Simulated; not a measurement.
### Simulated STM of Pd(110)-(3x1)-Au surface alloy

The cell holds 15 atoms: 14 Pd and 1 Au. Cell: a = 3.890 Å, b = 8.252 Å, c = 22.801 Å, α = 90.0°, β = 90.0°, γ = 90.0°. Vacuum lies along c.

| Item | Value |
| --- | --- |
| method | plane-wave DFT, PBE, built-in PAW; Tersoff-Hamann images (and 1 further level or step) |
| program | unnamed code |
| settings of one run | cutoff 420 eV, 16×8×1 k-mesh, Fermi-Dirac occupations, smearing width 0.05 eV, surface Pd(110)-(3x1)-Au surface alloy, biases (-0.2, -0.7, -1.5, 0.2, 0.7, 1.5) V, heights (2.5, 4) Å, PAW set soft 2 |
| cost | 4 runs, 7.4 min in all on 4 threads of Intel Xeon Platinum 8488C (Sapphire Rapids), shared host (the runs of this entry) |
| notes | The program’s warnings: xc potential rough in thin density. The in-plane cell was held at the value typed in, not relaxed. Spin-orbit coupling is left out, which matters for the bands of elements this heavy. |
| work function | 4.90 eV |
| filled states, sample bias -0.2 V, setpoint the mean density at 2.5 Å | corrugation 0.88 Å, highest over Pd |
| filled states, sample bias -0.2 V, setpoint the mean density at 4 Å | corrugation 0.45 Å, highest over Pd |
| filled states, sample bias -0.7 V, setpoint the mean density at 2.5 Å | corrugation 0.72 Å, highest over Pd |
| filled states, sample bias -0.7 V, setpoint the mean density at 4 Å | corrugation 0.31 Å, highest over Pd |
| filled states, sample bias -1.5 V, setpoint the mean density at 2.5 Å | corrugation 0.61 Å, highest over Au |
| filled states, sample bias -1.5 V, setpoint the mean density at 4 Å | corrugation 0.28 Å, highest over Au |
| empty states, sample bias +0.2 V, setpoint the mean density at 2.5 Å | corrugation 0.73 Å, highest over Au |
| empty states, sample bias +0.2 V, setpoint the mean density at 4 Å | corrugation 0.41 Å, highest over Au |
| empty states, sample bias +0.7 V, setpoint the mean density at 2.5 Å | corrugation 0.65 Å, highest over Au |
| empty states, sample bias +0.7 V, setpoint the mean density at 4 Å | corrugation 0.29 Å, highest over Au |
| empty states, sample bias +1.5 V, setpoint the mean density at 2.5 Å | corrugation 0.54 Å, highest over Au |
| empty states, sample bias +1.5 V, setpoint the mean density at 4 Å | corrugation 0.18 Å, highest over Au |

The bright spots lie over Pd or, by bias and height, over Au in the filled states and over Au in the empty states, with corrugations from 0.18 to 0.88 Å. Between 3 and 5 Å the density falls as exp(−2κz) with κ from 1.10 to 1.31 Å⁻¹, so the current drops by a factor of 9.0 to 14 per ångström.

[Hosts, paths, dates, database ids (printed as entryN), source tags and the programs' standing remarks are cut or masked in the printed files.]
